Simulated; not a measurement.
# Lattice dynamics of BeCl2 (model cell, started as fluorite), part 2 of 2

How does BeCl2 (model cell, started as fluorite) vibrate, and is this structure a minimum?

DFT PBEsol, scalar-relativistic, plane waves, PAW; PAW set soft_1.

So far. Step 4 (Relaxing to small forces for the phonons): The forces vanish by symmetry and the pressure is -0.009 GPa, within the tolerances set. The cell now holds 17.30 Å³/atom. Step 5 (Modes at Γ): Before it was imposed, the acoustic sum rule was missed by 2.5e-4 eV/Å² and the charge sum rule by 5.3e-4 e. Small misses are needed for a sound result but don't prove that mesh and cutoff are converged. The relaxed cell has a = 5.921 Å (conventional setting).

The structure was built from a prototype and need not be the compound's stable phase.

## Step 6: Response at finite wavevector

Stability and thermal properties need the whole zone. Linear response on a 4×4×4 q mesh gives force constants as far as a supercell of that size would, and the tensors from the zone-centre run are typed in so that the long-range dipole term is interpolated apart.

File input.yaml:

```yaml
crystal:
  lattice:
    - [0.0, 2.960324773, 2.960324773]
    - [2.960324773, 0.0, 2.960324773]
    - [2.960324773, 2.960324773, 0.0]
  atoms:
    - { symbol: Be, position: [0.0, 0.0, 0.0] }
    - { symbol: Cl, position: [0.25, 0.25, 0.25] }
    - { symbol: Cl, position: [0.75, 0.75, 0.75] }
kpoints:
  mp_grid: { grid: [8, 8, 8] }
hamiltonian:
  xc: pbesol
  pseudopotentials: { kind: paw, paw: { folder: soft_1 }, xc_functional: pbe }
scf:
  occupations: { method: fixed }
output:
  eigenvalues: true
phonons:
  method: dfpt
  qmesh: [4, 4, 4]
  temperatures: { t_max: 1000, t_step: 50 }
  qpath:
    path:
      - [[0.0, 0.0, 0.0], [0.5, 0.0, 0.5], [0.625, 0.25, 0.625]]
      - [[0.375, 0.375, 0.75], [0.0, 0.0, 0.0], [0.5, 0.5, 0.5], [0.5, 0.25, 0.75], [0.5, 0.0, 0.5]]
    npoints: 10
  non_analytic_term:
    high_frequency_dielectric_tensor: [[4.5976, 0.0, 0.0], [0.0, 4.5976, 0.0], [0.0, 0.0, 4.5976]]
    born_effective_charges:
      - { species: Be, tensor: [[2.9149, 0.0, 0.0], [0.0, 2.9149, 0.0], [0.0, 0.0, 2.9149]] }
      - { species: Cl, tensor: [[-1.4575, 0.0, 0.0], [0.0, -1.4575, 0.0], [0.0, 0.0, -1.4575]] }
      - { species: Cl, tensor: [[-1.4575, 0.0, 0.0], [0.0, -1.4575, 0.0], [0.0, 0.0, -1.4575]] }
    source: "zone-centre run at this cell"
```

On the command line:

```console
$ dft run input.yaml --threads 4 --pin off --max-ram 10240MiB --backend cpu --events-out ev --progress --plain --runs-dir out
```

Numbers of over 12 decimals in the logs are rounded to 6 here.

The log of the run:

```text
Warning: phonons: the dynamical matrix that this run interpolates holds no multipole term above the dipole-dipole one, and a site of this crystal is no centre of inversion, so its interpolated transverse optical and acoustic branches and sound speeds can stay off near Gamma, and the density of states and the thermodynamics with them. What a run solves at a wave vector of phonons.qpoints, Gamma apart, where the deck admits one, is free of this, and under fd what a larger phonons.supercell samples
[...]
Crystal: 3 atoms, lattice volume = 51.886 Å³
Basis set: ecut = 420 eV, 965 PW (Γ), exchange–correlation on 60×60×60 points (8 copies of the dense FFT grid, shifted against one another)
Bands: 12, of which v1, the nominal top of the filled ones, is band 8 counted from 1 (7 counted from 0)
Symmetry: 48 space group operations
k-points: 29 of 512
[...]
SCF iter   1: F=—  HF=-2213.327184 eV  |F-HF|=—  |Δ(HF+E_count)|=         —  Δρ=2.76e-2  dr2=5.98e-1  ethr=3.10e-3  ⟨swp⟩=5.3  Hψ=2081  notcnv=0  defer=24
[...]
SCF iter   9: F=-2213.155219 eV  HF=-2213.155219 eV  |F-HF|=4.55e-13  |Δ(HF+E_count)|=  7.28e-11  Δρ=1.12e-7  dr2=2.90e-12  ethr=1.00e-12  ⟨swp⟩=7.5  Hψ=2118  notcnv=0
SCF 1 converged in 9 iterations: F = -2213.155219 eV  dr2 = 2.90e-12
[...]
NSCF: frozen V_eff on 29 k-points
[...]
DFPT response loops at q = (0, 0, 0) (fractional): preconditioner auto → none (the input reference at scf.mixing.eps_inf says where Resta's filter doesn't serve); β = 0.50; Broyden in place of MSR1
[...]
SCF converged after 9 iterations
Free energy (F): -2213.155219 eV
[...]
Internal energy: -2213.155219 eV  (E = F + TS)
E sigma→0 (E₀):  -2213.155219 eV
Fermi energy:    5.029420 eV
[...]
--- Band table (eV; the first three rows and the last of 29) ---
  k-point 0: bands = [... 4 lower, 1.1868, 3.4621, 3.4621, 3.4621, 6.9798, 8.4281, 8.4281, 8.4281]
  k-point 1: bands = [... 4 lower, 1.1977, 3.0875, 3.2820, 3.2820, 7.5430, 8.6726, 8.6726, 8.6805]
  k-point 2: bands = [... 4 lower, 1.2542, 2.4016, 2.8438, 2.8438, 8.3687, 9.3563, 9.3563, 9.7560]
  k-point 28: bands = [... 4 lower, 1.7273, 1.7273, 4.6729, 4.7847, 8.2719, 10.2668, 11.3863, 11.3863]
--- Phonons (Γ-DFPT): 2 representative perturbations + reference (Σ response iterations 6) ---
  ASR residual: 8.246e-5 → 0.000e0 eV/Å²; symmetrization residual: 1.242e-7 eV/Å²
  ASR residual per site (eV/Å²): 7.22e-5 8.25e-5 8.25e-5
  Γ frequencies (cm⁻¹): -291.76 -291.76 -291.76 0.00 0.00 0.00 219.28 219.28 219.28
--- Phonons (arbitrary-q DFPT): 8 irreducible q on the 4×4×4 mesh ---
  q = [0.0000, 0.0000, 0.0000] (star 1, of the zone-centre solve; hermiticity 6.60e-8, symmetrization 1.50e-13): -291.76 -291.76 -291.76 -0.00 0.00 0.00 219.28 219.28 219.28
  q = [0.0000, 0.0000, 0.2500] (star 8, 2 solved perturbations on 288 of 512 k-point pairs; hermiticity 6.16e-8, symmetrization 2.72e-13): -310.46 -310.46 -123.29 107.46 107.46 195.14 216.82 216.82 320.77
[...]
q = [0.0000, 0.2500, 0.2500] (star 6, 4 solved perturbations in 528 linear systems a pass and spin channel, the states on 164 of 512 k-point pairs; hermiticity 1.64e-7, symmetrization 2.07e-14): -323.62 -323.62 -131.08 -131.08 -54.13 227.84 263.30 263.30 381.90
[...]
sum rule: each row above includes the acoustic sum rule's correction from the zone centre's row sums; it moved no ω² by more than (1.48 cm⁻¹)²
  mesh force constants: q→R imaginary residual 1.98e-17; ASR residual 8.246e-5 → 0.000e0 eV/Å²; symmetrization residual 6.661e-15 eV/Å²
  interpolated dispersion: 63 rows × 9 modes
  density of states and harmonic sums: on the 20×20×20 q-mesh, interpolated from the force constants of a 4×4×4 supercell (with the dipole–dipole term of supplied tensors)
  largest difference from the sums on the solved wave vectors: F 2.28e-2 eV, S 2.85e-5 and C_V 7.93e-6 eV/K
  zero-point energy: 0.068550 eV/cell   skipped modes (ω ≤ 0): 1105, of them read as no rigid motion or as one in doubt: 1102 (4.387e0 modes/cell left out, lowest -333.96 cm⁻¹)   left out of the sums: 4.87e-1 of the cell's modes: C_V's classical limit lies that fraction below 3 k_B per atom; for a crystal, a wire or a layer, F and S can be off by more, and a phonons.interpolated_qmesh denser along its periods is the remedy for the sampling
```

Run time: 41 s. Hardware: 4 threads of Intel Xeon Platinum 8488C (Sapphire Rapids), shared host; peak memory 1.1 GiB; 2.6 min of CPU time.

This step gave:

* sum-rule residual before enforcement: 8.25e-5 eV/Å²
* lowest frequency on the path: -334.0 cm⁻¹
* highest frequency on the path or at a solved wavevector: 383.4 cm⁻¹
* lowest mode on the q mesh (acoustic modes at Γ apart): -333.8 cm⁻¹

Frequencies (cm⁻¹) solved at each irreducible wavevector; negative means imaginary. Frequencies by wavevector, by row:

| q in reciprocal lattice units | star | mode 1 | mode 2 | mode 3 | mode 4 | mode 5 | mode 6 | mode 7 | mode 8 | mode 9 |
| --- | --- | --- | --- | --- | --- | --- | --- | --- | --- | --- |
| 0 0 0 | 1 | -291.8 | -291.8 | -291.8 | 0 | 0 | 0 | 219.3 | 219.3 | 219.3 |
| 0 0 0.25 | 8 | -310.5 | -310.5 | -123.3 | 107.5 | 107.5 | 195.1 | 216.8 | 216.8 | 320.8 |
| 0 0 -0.5 | 4 | -326.7 | -326.7 | -222 | 166.6 | 166.6 | 193.1 | 201 | 201 | 292 |
| 0 0.25 0.25 | 6 | -323.6 | -323.6 | -131.1 | -131.1 | -54.1 | 227.8 | 263.3 | 263.3 | 381.9 |
| 0 0.25 -0.5 | 24 | -330.1 | -308.2 | -209.7 | -170.2 | -118.3 | 236.6 | 264.2 | 273.7 | 301.5 |
| 0 0.25 -0.25 | 12 | -316.7 | -311.3 | -182.5 | -140.4 | 112.5 | 198.2 | 220.1 | 246.9 | 303.6 |
| 0 -0.5 -0.5 | 3 | -333.8 | -333.8 | -271.5 | -197.9 | -197.9 | 286.2 | 286.2 | 311.6 | 383.4 |
| 0.25 -0.5 -0.25 | 6 | -328.6 | -236 | -228.9 | -225.8 | -225.8 | 237.2 | 237.2 | 295.5 | 305.5 |

Interpolated from a 4×4×4 q mesh, with the LO-TO term (at Γ the limit along the path; where Γ stands inside the path, tables give the limit on arrival). Phonon branches along the path, in cm⁻¹:

| point | branch 1 | branch 2 | branch 3 | branch 4 | branch 5 | branch 6 | branch 7 | branch 8 | branch 9 |
| --- | --- | --- | --- | --- | --- | --- | --- | --- | --- |
| Γ | -292 | -292 | 0 | 0 | 0 | 219 | 219 | 219 | 366 |
| halfway | -324 | -324 | -131 | -131 | -54 | 228 | 263 | 263 | 382 |
| X | -334 | -334 | -272 | -198 | -198 | 286 | 286 | 312 | 383 |
| halfway | -334 | -321 | -265 | -201 | -185 | 282 | 283 | 311 | 344 |
| U | -333 | -284 | -248 | -228 | -147 | 262 | 270 | 274 | 308 |
| jump to K | -333 | -284 | -248 | -228 | -147 | 262 | 270 | 274 | 308 |
| halfway | -327 | -299 | -142 | -36 | 166 | 180 | 203 | 236 | 318 |
| Γ | -292 | -292 | 0 | 0 | 0 | 219 | 219 | 219 | 366 |
| halfway | -310 | -310 | -123 | 108 | 108 | 195 | 217 | 217 | 321 |
| L | -327 | -327 | -222 | 167 | 167 | 193 | 201 | 201 | 292 |
| halfway | -329 | -298 | -238 | -114 | -103 | 209 | 237 | 271 | 295 |
| W | -329 | -236 | -229 | -226 | -226 | 237 | 237 | 296 | 306 |
| halfway | -333 | -307 | -259 | -207 | -177 | 267 | 290 | 310 | 311 |
| X | -334 | -334 | -272 | -198 | -198 | 286 | 286 | 312 | 383 |

The phonon branches as a text plot (rows in cm⁻¹):

```
    368 |**************             ******                     **
    339 |              *         ***      **                  *
    309 |         ***************           ****      ***********
    279 |       ************                    *********   *****
    249 |   *****         *******                   **********
    219 |***   *           ***** ***************  *******
    189 |  * **              *******       ***********
    159 |   *                   **             ****
    129 |    **                *  **         **    *
     99 |  *                 **            **       *
     70 | *                         *     *
     40 |                        *****   *
     10 |*                           ****
    -20 | *                 *        *  *
    -50 |  *   *                *   *    **          *
    -80 |   *                     **       *
   -110 |    **            *   * *          *         *
   -140 |      **         *     *                      *
   -170 |        *      **   ***             **         *   ***
   -199 |        ********   ***                *         * * ****
   -229 |         **     ***                    *************
   -259 |           ********                            *  ******
   -289 |**              ** *   ***********           **    **
   -319 |  **************************      **********************
         Γ           X  U|K            Γ         L        W     X
```

Tetrahedra on a 20×20×20 mesh, mean over bins of 10 cm-1. Interpolated from a 4×4×4 q mesh. Table of phonon density of states by wavenumber; read off at these points:

wavenumber (cm⁻¹), phonon density of states (1/cm⁻¹/cell) and a bar:
```
     -335     0.0192 #######
     -325     0.0853 ##############################
     -315     0.0429 ###############
     -295     0.0145 #####
     -275     0.0046 ##
     -255     0.0042 #
     -235     0.0152 #####
     -225     0.0172 ######
     -215     0.0147 #####
     -195     0.0152 #####
     -175     0.0152 #####
     -155     0.0134 #####
     -145     0.0123 ####
     -125     0.0103 ####
     -105     0.0084 ###
      -85     0.0065 ##
      -65     0.0044 ##
      -45     0.0033 #
      -25     0.0026 #
       -5     0.0024 #
       15     0.0025 #
       35     0.0027 #
       55     0.0027 #
       75     0.0030 #
       95     0.0037 #
      115     0.0043 #
      135     0.0051 ##
      155     0.0069 ##
      175     0.0041 #
      195     0.0150 #####
      205     0.0201 #######
      225     0.0278 ##########
      235     0.0390 ##############
      245     0.0366 #############
      265     0.0285 ##########
      285     0.0228 ########
      305     0.0418 ###############
      325     0.0074 ###
      345     0.0053 ##
      365     0.0041 #
      385     0.0001
```

The partial phonon density of states has structure finer than the step of the table below, so its rows give means over 20 cm⁻¹, whole bins alone (the curve runs from -344 to 405 cm⁻¹). Peaks (cm⁻¹: height): Be -324.9: 0.0651; Cl -324.9: 0.00569, -183.7: 0.0127, 235.3: 0.0331, 301.2: 0.0312.

Phonopy on the run's constants, 17x17x17 mesh, Gaussian sigma 5.3 cm-1. Interpolated from a 4×4×4 q mesh. Partial phonon density of states against wavenumber; means over each step; values in 1/cm⁻¹/cell:

| wavenumber (cm⁻¹) | Be | Cl |
| --- | --- | --- |
| -320 | 0.0499 | 0.00512 |
| -300 | 0.0167 | 0.00316 |
| -280 | 0.00450 | 0.00192 |
| -260 | 0.00136 | 0.00316 |
| -240 | 0.00380 | 0.00777 |
| -220 | 0.00457 | 0.0109 |
| -200 | 0.00295 | 0.0117 |
| -180 | 0.00263 | 0.0122 |
| -160 | 0.00229 | 0.0119 |
| -140 | 0.00171 | 0.0101 |
| -120 | 0.00128 | 0.00842 |
| -100 | 0.00112 | 0.00716 |
| -80 | 6.9e-4 | 0.00550 |
| -60 | 6.6e-4 | 0.00434 |
| -40 | 3.4e-4 | 0.00280 |
| -20 | 1.7e-4 | 0.00110 |
| 0 | 6.6e-5 | 6.8e-4 |
| 20 | 1.7e-4 | 0.00128 |
| 40 | 3.5e-4 | 0.00268 |
| 60 | 3.0e-4 | 0.00301 |
| 80 | 2.4e-4 | 0.00338 |
| 100 | 2.3e-4 | 0.00394 |
| 120 | 2.4e-4 | 0.00438 |
| 140 | 2.5e-4 | 0.00499 |
| 160 | 2.6e-4 | 0.00538 |
| 180 | 6.9e-4 | 0.00716 |
| 200 | 0.00209 | 0.0157 |
| 220 | 0.00343 | 0.0222 |
| 240 | 0.00500 | 0.0311 |
| 260 | 0.00322 | 0.0270 |
| 280 | 0.00235 | 0.0238 |
| 300 | 0.00605 | 0.0265 |
| 320 | 0.00491 | 0.00685 |
| 340 | 0.00443 | 0.00125 |
| 360 | 0.00361 | 5.3e-4 |
| 380 | 0.00165 | 1.1e-4 |

Symmetry leaves 8 wavevectors to solve. The lowest mode among them, the acoustic zeros apart, lies at q = (0, -0.5, -0.5) and is imaginary, 333.8i cm⁻¹, so the energy falls along it.

## Step 7: Another isotope

An isotope changes the mass and not the force constants, so no new electronic calculation is needed; the shifts show which modes move this element.

The same force constants with the mass of Cl changed from 35.450 to 36.966 u (phonopy, no LO-TO term). Both lists are sorted by frequency; levels can cross, so a row need not hold one and the same mode. Modes under 3 cm⁻¹ are left out. Isotope shifts, by row:

| q | rank | natural mass (cm⁻¹) | changed mass (cm⁻¹) |
| --- | --- | --- | --- |
| 0 0 0 | 1 | -291.8 | -291.1 |
| 0 0 0 | 2 | -291.8 | -291.1 |
| 0 0 0 | 3 | -291.8 | -291.1 |
| 0 0 0 | 7 | 219.3 | 214.7 |
| 0 0 0 | 8 | 219.3 | 214.7 |
| 0 0 0 | 9 | 219.3 | 214.7 |
| 0 0 0.25 | 1 | -310.5 | -309.9 |
| 0 0 0.25 | 2 | -310.5 | -309.9 |
| 0 0 0.25 | 3 | -123.3 | -121.6 |
| 0 0 0.25 | 4 | 107.5 | 105.4 |
| 0 0 0.25 | 5 | 107.5 | 105.4 |
| 0 0 0.25 | 6 | 195.1 | 191.2 |
| 0 0 0.25 | 7 | 216.8 | 212.4 |
| 0 0 0.25 | 8 | 216.8 | 212.4 |
| 0 0 0.25 | 9 | 320.8 | 318.2 |
| 0 0 -0.5 | 1 | -326.7 | -326.1 |
| 0 0 -0.5 | 2 | -326.7 | -326.1 |
| 0 0 -0.5 | 3 | -222 | -220.2 |
| 0 0 -0.5 | 4 | 166.6 | 163.1 |
| 0 0 -0.5 | 5 | 166.6 | 163.1 |
| 0 0 -0.5 | 6 | 193.1 | 189.1 |
| 0 0 -0.5 | 7 | 201 | 197.2 |
| 0 0 -0.5 | 8 | 201 | 197.2 |
| 0 0 -0.5 | 9 | 292 | 288.3 |
| 0 0.25 0.25 | 1 | -323.6 | -323 |
| 0 0.25 0.25 | 2 | -323.6 | -323 |
| 0 0.25 0.25 | 3 | -131.1 | -128.5 |
| 0 0.25 0.25 | 4 | -131.1 | -128.5 |
| 0 0.25 0.25 | 5 | -54.13 | -53.01 |
| 0 0.25 0.25 | 6 | 227.8 | 223.4 |
| 0 0.25 0.25 | 7 | 263.3 | 258.1 |
| 0 0.25 0.25 | 8 | 263.3 | 258.1 |
| 0 0.25 0.25 | 9 | 381.9 | 381.4 |

A mode of this element alone would shift by -2.07 %. The highest zone-centre frequency without the field goes from 219.3 to 214.7 cm⁻¹ (-2.1 %).

## Step 8: Outcome

- space group after relaxation (within 0.01 Å): Fm-3m
- volume per atom: 17.3 Å³
- gap on the k-mesh: 1.90 eV
- highest optical mode at the zone centre (no LO-TO term): 219 cm⁻¹
- top of the zone-centre spectrum with the field: 366 cm⁻¹
- lowest optical zone-centre mode: -292 cm⁻¹
- mean high-frequency dielectric constant: 4.60
- largest Born charge (third of the trace): 2.91 e
- lowest mode on the q mesh (acoustic modes at Γ apart): -334 cm⁻¹
- highest frequency on the path or at a solved wavevector: 383 cm⁻¹
- imaginary modes on the 4×4×4 q mesh: yes

In words: Modes are clearly imaginary (beyond 10i cm⁻¹) at 8 of the 8 irreducible wavevectors, most at q = (0, -0.5, -0.5) (333.8i cm⁻¹), so this structure is not a minimum of the energy. Without the field, the optical modes at Γ span -292 to 219 cm⁻¹ (negative means imaginary). The highest mode in this list at Γ, 219.3 cm⁻¹, is mostly motion of Cl (100 % of the kinetic energy). With the macroscopic field of the longitudinal modes the top of the zone-centre spectrum lies at 366 cm⁻¹, against 219 cm⁻¹ without it. Averaged over orientations, the strongest Raman line at 532 nm and 300 K is at 219 cm⁻¹. The tensors are the static, non-resonant ones, while 532 nm light (2.33 eV) lies above the computed gap. The program warns that the interpolation holds no quadrupole term, so branches close to Γ can be off in this crystal. The PAW files were made for PBE and serve the other functionals too. The starting cell was built on a prototype and not taken from a measurement, so the phase need not exist. These are harmonic frequencies at zero temperature: anharmonic shifts, linewidths and thermal expansion are left out.

[Logs are printed without paths, hosts, clocks, repeated set-up lines and the standing remarks that a program may print on its own settings, such as how far it seeks lower states.]

[Hosts, paths, dates, database ids (printed as entryN), source tags and the programs' standing remarks are cut or masked in the printed files.]
